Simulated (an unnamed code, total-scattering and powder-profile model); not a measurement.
## Li4BCl: G(r) from the structure

Space group R-3m (no. 166), a = 3.8357 Å, c = 22.1659 Å.

| site | atom | x | y | z |
| --- | --- | --- | --- | --- |
| 3b | Cl | 2/3 | 1/3 | 5/6 |
| 3a | B | 0 | 0 | 0 |
| 6c | Li | 2/3 | 1/3 | 0.6970 |
| 6c | Li | 1/3 | 2/3 | 0.7723 |

The structure is made up (other elements in a known structure type) and was relaxed with DFT (PBE) in that symmetry; it need not be stable.

Simulated PDF in the usual small-box form: Gaussian pair peaks weighted by bi bj/⟨b⟩² (atomic numbers for X-rays), the baseline −4πρ₀r, resolution damping and a Fourier cut at Qmax. Settings: X-ray weights (bi = Z), Uiso Cl 0.007, B 0.0115, Li 0.012 Å², Qmax 20 Å⁻¹, Qdamp 0.045 Å⁻¹, Qbroad 0.017 Å⁻¹, δ₂ 0 Å², r up to 10.0 Å.

Q: Where are the maxima of G(r), and which pairs make the first ones?

| maximum (Å) | G (Å⁻²) | heaviest pairs near it |
| --- | --- | --- |
| 2.58 | 2.3 | Cl–Li 2.595 Å, 6 per Cl on average; B–Li 2.314 Å, 6 per B on average |
| 3.83 | 6.2 | Cl–Cl 3.836 Å, 6 per Cl on average |

Weights bi bj/⟨b⟩² an atom pair: Cl–Cl 9.00, Cl–B 2.65, Cl–Li 1.59, B–B 0.78, B–Li 0.47, Li–Li 0.28.

Further pairs under 3.3 Å, not among the heaviest above: B–Li 2.342 Å, 2 per B; Li–Li 2.591 Å, 1.5 per Li; Li–Li 2.773 Å, 3 per Li; Cl–Li 3.022 Å, 2 per Cl.

Maxima of clear prominence from the shortest distance on, r in Å (G in Å⁻²): 2.58 (2.3), 3.83 (6.2), 4.85 (2.7), 5.97 (0.9), 6.66 (1.8), 7.31 (0.7), 7.69 (3.9), 8.15 (-0.3), 8.71 (0.9), 9.47 (3.4).

| r (Å) | G (Å⁻²) |
| --- | --- |
| 1.00 | -0.80 |
| 1.20 | -0.95 |
| 1.40 | -1.13 |
| 1.60 | -1.27 |
| 1.80 | -1.43 |
| 2.00 | -1.46 |
| 2.20 | -0.64 |
| 2.40 | 0.76 |
| 2.60 | 2.24 |
| 2.80 | -0.12 |
| 3.00 | -1.17 |
| 3.20 | -2.08 |
| 3.40 | -2.36 |
| 3.60 | -1.01 |
| 3.80 | 5.96 |
| 4.00 | 1.00 |
| 4.20 | -0.22 |
| 4.40 | 1.22 |
| 4.60 | 0.93 |
| 4.80 | 2.51 |
| 5.00 | 0.52 |
| 5.20 | -3.24 |
| 5.40 | -3.49 |
| 5.60 | -2.40 |
| 5.80 | -0.04 |
| 6.00 | 0.88 |
| 6.20 | -0.71 |
| 6.40 | -1.55 |
| 6.60 | 1.46 |
| 6.80 | 1.04 |
| 7.00 | 0.35 |
| 7.20 | -0.05 |
| 7.40 | 0.16 |
| 7.60 | 2.54 |
| 7.80 | 1.46 |
| 8.00 | -1.41 |
| 8.20 | -0.46 |
| 8.40 | -1.33 |
| 8.60 | 0.30 |
| 8.80 | 0.55 |
| 9.00 | -0.96 |
| 9.20 | -2.67 |
| 9.40 | 2.50 |
| 9.60 | 1.29 |
| 9.80 | -1.84 |
| 10.00 | -0.37 |

Partial contributions at the maxima (each with its share of the baseline):

```
r (Å)  Cl-Cl  Cl-B  Cl-Li   B-B  B-Li  Li-Li
 2.60   -0.5  -0.3    2.8   0.0   0.1    0.3
 3.80    6.6  -0.4   -1.1   0.4  -0.3    0.7
 4.90   -0.9  -0.6    4.4  -0.1  -0.4    0.1
 6.00   -1.2  -0.1    1.7  -0.1   0.2    0.4
 6.70    2.6   0.3   -1.6   0.2  -0.1    0.3
 7.30   -1.3  -0.7    3.2  -0.1  -0.3   -0.1
 7.70    5.7  -0.8   -1.6   0.4   0.1    0.0
 8.10   -1.4  -0.9    1.3  -0.1   0.7   -0.1
 8.70    1.0   1.6   -1.5   0.0  -0.2    0.1
 9.50    3.1   0.1   -0.4   0.2   0.0    0.2
```

Measured cost: 17 s on 4 threads of Arm Neoverse V2, shared host (unnamed code, cell relaxation, PBE, Li4BCl, 6 atoms, k-mesh 9×9×9, cutoff 420 eV).

[Logs are printed without paths, hosts, clocks, repeated set-up lines and the standing remarks that a program may print on its own settings, such as how far it seeks lower states.]

[A formula made up here can match a known compound.]
